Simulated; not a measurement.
# Calculated records

```
Be2Sn (model cell, started as cuprite): phonons and vibrational spectra
1.0
     5.38552    0.00000    0.00000
     0.00000    5.38552    0.00000
     0.00000    0.00000    5.38552
Sn Be
2 4
Direct
  0.00000 0.00000 0.00000
  0.50000 0.50000 0.50000
  0.25000 0.25000 0.25000
  0.75000 0.75000 0.25000
  0.75000 0.25000 0.75000
  0.25000 0.75000 0.75000
# method: DFT PBEsol, scalar-relativistic, plane waves, PAW
# program: unnamed code
# settings of one run: cutoff 420 eV, 6×6×6 k-mesh, 2×2×2 q-mesh, fixed occupations
# cost: 4 runs, 1.9 min in all on 8 threads of Arm Neoverse V2, shared host (the runs of this entry)
# notes: The structure was built from a prototype and need not be the compound’s stable phase. In doubt: the program warns that the response may not be converged on this k-mesh (in some of the runs), which bears on the force constants and all frequencies. The program’s warnings: phonon interpolation lacks quadrupole term and vibrations at or below zero. The program warns that the interpolation holds no quadrupole term, so branches close to Γ can be off in this crystal. Spin-orbit coupling is left out, which can matter for the heavy elements here. The starting cell was built on a prototype and not taken from a measurement, so the phase need not exist. [rest of the remark cut]
# space group after relaxation (within 0.01 Å): Pn-3m
# volume per atom: 26.0 Å³
# gap on the k-mesh: 0.554 eV
# highest optical mode at the zone centre (no LO-TO term): 657 cm⁻¹
# top of the zone-centre spectrum with the field: 674 cm⁻¹
# lowest optical zone-centre mode: -80.5 cm⁻¹
# lowest mode on the q mesh (acoustic modes at Γ apart): -80.5 cm⁻¹
# highest frequency on the path or at a solved wavevector: 674 cm⁻¹
# imaginary modes on the 2×2×2 q mesh: yes
```

[Logs are printed without paths, hosts, clocks, repeated set-up lines and the standing remarks that a program may print on its own settings, such as how far it seeks lower states.]

[Hosts, paths, dates, database ids (printed as entryN), source tags and the programs' standing remarks are cut or masked in the printed files.]
